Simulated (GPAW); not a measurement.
## Ballistic transport through a Na chain with two Fe atoms in line, from relaxation to T(E)

Aim: the conductance of a Na chain with two Fe atoms in line after relaxation, and whether geometry, basis or functional moves it most.

Method: GPAW LCAO, PAW setups; relaxation of the junction within the symmetry of its start, lead ends held, in the first sound run; inputs show where later runs differ, in GPAW 26.7.0.

**1. The starting structure**

The cell holds 16 atoms: 14 Na and 2 Fe. Its edges and angles: a = 9.000 Å, b = 9.000 Å, c = 50.558 Å, α = 90.0°, β = 90.0°, γ = 90.0°. Regions: left lead, 7 atoms (7 Na); channel, 2 atoms (2 Fe); right lead, 7 atoms (7 Na). Vacuum lies along a and b. The structure is stacked along c, and the current runs across the ab planes.

**2. Relaxation**

Transmission follows bond lengths closely, so the atoms between the held lead ends are relaxed first, within whatever symmetry the start has.

File run.py:

```python
import json
from ase import Atoms
from ase.constraints import FixAtoms
from ase.optimize import BFGS
from gpaw import GPAW, FermiDirac

device = Atoms(
    ['Na', 'Na', 'Na', 'Na', 'Na', 'Na', 'Na', 'Fe', 'Fe', 'Na', 'Na', 'Na', 'Na', 'Na', 'Na', 'Na'],
    positions=[
        [4.50000, 4.50000, 1.65000],
        [4.50000, 4.50000, 4.95000],
        [4.50000, 4.50000, 8.25000],
        [4.50000, 4.50000, 11.55000],
        [4.50000, 4.50000, 14.85000],
        [4.50000, 4.50000, 18.15000],
        [4.50000, 4.50000, 21.45000],
        [4.50000, 4.50000, 24.14900],
        [4.50000, 4.50000, 26.40900],
        [4.50000, 4.50000, 29.10800],
        [4.50000, 4.50000, 32.40800],
        [4.50000, 4.50000, 35.70800],
        [4.50000, 4.50000, 39.00800],
        [4.50000, 4.50000, 42.30800],
        [4.50000, 4.50000, 45.60800],
        [4.50000, 4.50000, 48.90800]],
    cell=[[9.0, 0.0, 0.0], [0.0, 9.0, 0.0], [0.0, 0.0, 50.558]],
    pbc=True,
    magmoms=[0.0, 0.0, 0.0, 0.0, 0.0, 0.0, 0.0, 3.0, 3.0, 0.0, 0.0, 0.0, 0.0, 0.0, 0.0, 0.0])

device.set_constraint(FixAtoms([0, 1, 2, 3, 4, 5, 10, 11, 12, 13, 14, 15]))
device.calc = GPAW(mode='lcao', basis='dzp', xc='PBE', h=0.18,
                   kpts={'size': (1, 1, 2), 'gamma': True},
                   symmetry={'tolerance': 1e-3, 'extra_ids': [1, 1, 1, 1, 1, 1, 0, 0, 0, 0, 1, 1, 1, 1, 1, 1]},
                   occupations=FermiDirac(0.1), maxiter=250,
                   mixer=dict(beta=0.05, nmaxold=8, weight=100.0),
                   convergence=dict(density=0.0001), txt='relax.txt')
path = []
opt = BFGS(device, maxstep=0.15)
opt.attach(lambda: path.append((device.get_potential_energy(), device.positions.tolist(), device.get_forces().tolist())))
relaxed = bool(opt.run(fmax=0.05, steps=50))
json.dump(dict(relaxed=relaxed, path=path, positions=device.positions.tolist(), moments=device.get_magnetic_moments().tolist(),
               forces=device.get_forces(apply_constraint=False).tolist()), open('result.json', 'w'))
```

Started as:

```console
$ OMP_NUM_THREADS=1 OPENBLAS_NUM_THREADS=1 python run.py
```

The program printed:

```text
Step          Energy          fmax
BFGS:    0      -19.474858        1.592324
BFGS:    1      -19.545178        1.249728
BFGS:    2      -19.614742        0.835884
BFGS:    3      -19.633886        0.214990
BFGS:    4      -19.636029        0.194708
BFGS:    5      -19.638594        0.166732
BFGS:    6      -19.643467        0.259223
BFGS:    7      -19.648948        0.256926
BFGS:    8      -19.651999        0.125343
BFGS:    9      -19.652568        0.027617
```

Wall time 37 min (1 thread of Arm Neoverse V1, shared host); peak memory 2.9 GiB.

The steps of the relaxation:

```
step  energy less that of the first step (eV)  largest force (eV/Å)
   1                                   0.0000                1.5923
   2                                  -0.0737                1.2497
   3                                  -0.1445                0.8359
   4                                  -0.1650                0.2150
   5                                  -0.1672                0.1947
   6                                  -0.1697                0.1667
   7                                  -0.1748                0.2592
   8                                  -0.1808                0.2569
   9                                  -0.1846                0.1253
  10                                  -0.1852                0.0276
```

The atoms that moved most (Å):

```
atom     dx     dy      dz  length
Na10  0.000  0.000   0.117   0.117
 Na7  0.000  0.000  -0.117   0.117
 Fe8  0.000  0.000   0.076   0.076
 Fe9  0.000  0.000  -0.076   0.076
```

Numbers from this step:

```yaml
sum_of_the_site_moments: 6.232 μB
```

Site moment by atom:

```
atom  site moment (μB)
 Na1              0.00
 Na2              0.00
 Na3              0.00
 Na4              0.00
 Na5              0.00
 Na6              0.00
 Na7              0.00
 Fe8              3.12
 Fe9              3.12
Na10              0.00
Na11              0.00
Na12              0.00
Na13              0.00
Na14              0.00
Na15              0.00
Na16              0.00
```

The relaxation lowered the energy of the cell by 0.185 eV (energies extrapolated to zero smearing; the optimiser's log prints free energies). The largest force left on a free atom is 0.028 eV/Å.

**3. GPAW, dzp**

Localised orbitals split the wire into layers that couple to their neighbours alone, which is what the Green's function method needs; double zeta with polarisation is the usual level for numbers.

This step: GPAW LCAO, PAW setups; Landauer transmission from Green's functions with principal layers (ASE), zero bias (GPAW 26.7.0).

File run.py:

```python
import json
import numpy as np
from ase import Atoms
from ase.transport.calculators import TransportCalculator
from gpaw import GPAW, FermiDirac
from gpaw.lcao.tools import get_lcao_hamiltonian
from scipy.linalg import eigh

# The junction with lead layers at both ends, along the third cell vector
device = Atoms(
    ['Na', 'Na', 'Na', 'Na', 'Na', 'Na', 'Na', 'Fe', 'Fe', 'Na', 'Na', 'Na', 'Na', 'Na', 'Na', 'Na'],
    positions=[
        [4.50000, 4.50000, 1.65000],
        [4.50000, 4.50000, 4.95000],
        [4.50000, 4.50000, 8.25000],
        [4.50000, 4.50000, 11.55000],
        [4.50000, 4.50000, 14.85000],
        [4.50000, 4.50000, 18.15000],
        [4.50000, 4.50000, 21.33255],
        [4.50000, 4.50000, 24.22464],
        [4.50000, 4.50000, 26.33336],
        [4.50000, 4.50000, 29.22545],
        [4.50000, 4.50000, 32.40800],
        [4.50000, 4.50000, 35.70800],
        [4.50000, 4.50000, 39.00800],
        [4.50000, 4.50000, 42.30800],
        [4.50000, 4.50000, 45.60800],
        [4.50000, 4.50000, 48.90800]],
    cell=[[9.0, 0.0, 0.0], [0.0, 9.0, 0.0], [0.0, 0.0, 50.558]],
    pbc=True,
    magmoms=[0.0, 0.0, 0.0, 0.0, 0.0, 0.0, 0.0, 3.0, 3.0, 0.0, 0.0, 0.0, 0.0, 0.0, 0.0, 0.0])

# One principal layer of the lead: the first 4 atoms of the device
lead = Atoms(
    ['Na', 'Na', 'Na', 'Na'],
    positions=[
        [4.50000, 4.50000, 1.65000],
        [4.50000, 4.50000, 4.95000],
        [4.50000, 4.50000, 8.25000],
        [4.50000, 4.50000, 11.55000]],
    cell=[[9.0, 0.0, 0.0], [0.0, 9.0, 0.0], [0.0, 0.0, 13.2]],
    pbc=True,
    magmoms=[0.0, 0.0, 0.0, 0.0])

settings = dict(mode='lcao', basis='dzp', xc='PBE', h=0.18,
                occupations=FermiDirac(0.1), maxiter=250,
                mixer=dict(beta=0.05, nmaxold=8, weight=100.0),
                convergence=dict(density=0.0001))
energies = np.arange(-2, 2 + 1e-9, 0.025)
eta = 0.0001
n1, n2 = 1, 1
# k and -k transmit alike, so half of the mesh across the current serves
mesh = [(i, j) for i in range(n1) for j in range(n2) if (i, j) <= (-i % n1, -j % n2)]
weights = np.array([1 if (i, j) == (-i % n1, -j % n2) else 2 for i, j in mesh]) / (n1 * n2)

# [... helper functions left out ...]
fermi_lead = ground_state(lead, (1, 1, 9), 'lead.txt')
fermi_device = ground_state(device, (1, 1, 2), 'device.txt')
# [... loop over the mesh left out, but for ...]
        # Shift the lead onto the potential of the device's first layer
        shift = ((H[:, 0, 0] - H0[:, 0, 0]) / S0[0, 0]).real.mean()
# [...]
kT = 8.617333e-5 * 300
bias = [0.1, 0.2, 0.5, 1.0, 1.5, 2.0]
# [... integrals and printing left out ...]
```

The program printed:

```text
basis functions: device 268, principal layer 68
Fermi level: lead -2.4843 eV, device -2.4359 eV; lead shifted by -0.0003 eV
largest coupling past the next layer 4.16e-12 eV, largest misfit of the first layer 0.039 eV
  E-E_F (eV)   T up        T down      channels up  channels down
    -2.000    1.9247e-11  1.7745e-11    0.0000    0.0000
    -1.975    1.9257e-11  1.7701e-11    0.0000    0.0000
    -1.950    1.9272e-11  1.7658e-11    0.0000    0.0000
    -1.925    1.9294e-11  1.7615e-11    0.0000    0.0000
    -1.900    1.9322e-11  1.7572e-11    0.0000    0.0000
    -1.875    1.9360e-11  1.7529e-11    0.0000    0.0000
    -1.850    1.9407e-11  1.7486e-11    0.0000    0.0000
    -1.825    1.9465e-11  1.7443e-11    0.0000    0.0000
    -1.800    1.9537e-11  1.7399e-11    0.0000    0.0000
    -1.775    1.9626e-11  1.7356e-11    0.0000    0.0000
    -1.750    1.9735e-11  1.7312e-11    0.0000    0.0000
    -1.725    1.9870e-11  1.7268e-11    0.0000    0.0000
    -1.700    2.0037e-11  1.7223e-11    0.0000    0.0000
    -1.675    2.0246e-11  1.7177e-11    0.0000    0.0000
    -1.650    2.0513e-11  1.7132e-11    0.0000    0.0000
    -1.625    2.0858e-11  1.7085e-11    0.0000    0.0000
[...]
1.825    1.4297e+00  1.7340e+00    3.0000    3.0000
     1.850    1.5014e+00  1.8770e+00    3.0000    3.0000
     1.875    1.5427e+00  1.9785e+00    3.0000    3.0000
     1.900    1.5612e+00  2.0456e+00    3.0000    3.0000
     1.925    1.5639e+00  2.0846e+00    3.0000    3.0000
     1.950    1.5564e+00  2.1016e+00    3.0000    3.0000
     1.975    1.5418e+00  2.1008e+00    3.0000    3.0000
     2.000    1.5216e+00  2.0849e+00    3.0000    3.0000
conductance at 300 K: 0.7477 G0 a cell; thermopower 0.9321 uV/K
current from the zero-bias T(E) at 0.1 V: 5.7913 uA
current from the zero-bias T(E) at 0.2 V: 11.571 uA
current from the zero-bias T(E) at 0.5 V: 28.745 uA
current from the zero-bias T(E) at 1.0 V: 56.458 uA
current from the zero-bias T(E) at 1.5 V: 82.189 uA
current from the zero-bias T(E) at 2.0 V: 97.626 uA
```

Run time: 6.2 min. Hardware: 1 thread; peak memory 3.2 GiB.

This step gave:

```
conductance                                    : 0.7477 G₀
largest coupling past the next principal layer : 4.16e-12 eV
largest misfit of the first principal layer    : 0.03937 eV
shift that aligns the lead                     : -2.84e-4 eV
basis functions of the junction                : 268
basis functions of a principal layer           : 68
transmission at the Fermi level, spin up       : 0.5550
lead channels, spin up                         : 1
transmission at the Fermi level, spin down     : 0.9417
lead channels, spin down                       : 1
```

Each spin. Table of transmission, zone mean by energy, zero at the Fermi level:

```
energy (eV)  T, spin up  T, spin down
     -2.000     1.9e-11       1.8e-11
     -1.800     2.0e-11       1.7e-11
     -1.600     2.1e-11       1.7e-11
     -1.400     3.9e-12       1.7e-11
     -1.200     4.3e-11       1.6e-11
     -1.000     4.1e-11       2.8e-11
     -0.800       0.143         0.530
     -0.600       0.481         0.943
     -0.400       0.554         0.923
     -0.200       0.570         0.940
      0.000       0.555         0.942
      0.200       0.554         0.885
      0.400       0.578         0.798
      0.600       0.614         0.741
      0.800       0.652         0.707
      1.000       0.692         0.654
      1.200       0.730         0.510
      1.400       0.754        0.0101
      1.600       0.757         0.972
      1.800        1.31          1.53
      2.000        1.52          2.08
```

Crossings of the lead's bands, unfolded to its shortest repeat. The open channels, zone mean by energy, zero at the Fermi level:

```
energy (eV)  channels, spin up  channels, spin down
     -0.900                  0                    0
     -0.800                  1                    1
     -0.700                  1                    1
     -0.600                  1                    1
     -0.500                  1                    1
     -0.400                  1                    1
     -0.300                  1                    1
     -0.200                  1                    1
     -0.100                  1                    1
      0.000                  1                    1
      0.100                  1                    1
      0.200                  1                    1
      0.300                  1                    1
      0.400                  1                    1
      0.500                  1                    1
      0.600                  1                    1
      0.700                  1                    1
      0.800                  1                    1
      0.900                  1                    1
      1.000                  1                    1
      1.100                  1                    1
      1.200                  1                    1
      1.300                  1                    1
      1.400                  1                    1
      1.500                  1                    1
      1.600                  1                    1
      1.700                  1                    1
      1.800                  3                    3
      1.900                  3                    3
      2.000                  3                    3
```

Not self-consistent under bias; the bias window is split evenly. The current through one cell, from the zero-bias transmission by bias:

```
bias (V)  current through one cell, from the zero-bias transmission (μA)
   0.100                                                            5.79
   0.200                                                            11.6
   0.500                                                            28.7
   1.000                                                            56.5
   1.500                                                            82.2
   2.000                                                            97.6
```

The transmission of the three most open eigenchannels by energy, zero at the Fermi level:

```
energy (eV)  channel 1 up  channel 2 up  channel 3 up  channel 1 down  channel 2 down  channel 3 down
    -1.0000       3.4e-11       7.4e-12             0         1.9e-11         8.2e-12               0
    -0.7500         0.290       6.8e-12       2.2e-12           0.773         7.1e-12         1.4e-12
    -0.5000         0.528       1.6e-11             0           0.906         2.5e-11               0
    -0.2500         0.570       1.6e-11             0           0.935         1.8e-11               0
     0.0000         0.555       1.6e-11             0           0.942         1.7e-11               0
     0.2500         0.558       1.6e-11             0           0.863         1.6e-11               0
     0.5000         0.596       1.5e-11             0           0.765         1.6e-11               0
     0.7500         0.642       1.5e-11             0           0.716         1.6e-11               0
     1.0000         0.692       1.4e-11             0           0.654         1.6e-11               0
     1.2500         0.737       1.4e-11             0           0.433         1.9e-11               0
     1.5000         0.759       1.3e-11             0           0.567         5.0e-12               0
     1.7500         0.737       6.9e-10       6.9e-10           0.973         9.6e-10         9.6e-10
     2.0000         0.576         0.473         0.473           0.728           0.679           0.679
```

Couplings past the next layer reach 4.2e-12 eV, small enough to drop; the matrix elements of the cell's first layer differ from the bulk lead's by up to 0.039 eV. That layer keeps its own values in the calculation, and only beyond it is the lead taken as perfect. The Fermi levels of lead and junction count from different zeros of potential, one for each periodic cell; with both set to zero, the small remaining shift is what aligns them. By hand: G = 0.7477 × 77.48 μS = 57.9 μS, a resistance of 17.3 kΩ; at 0.1 V a linear junction would pass 5.79 μA, and the integral over the bias window gives 5.79 μA.

(Continued in part 2 of 3.)

[Logs are printed without paths, hosts, clocks, repeated set-up lines and the standing remarks that a program may print on its own settings, such as how far it seeks lower states.]

[Hosts, paths, dates, database ids (printed as entryN), source tags and the programs' standing remarks are cut or masked in the printed files.]
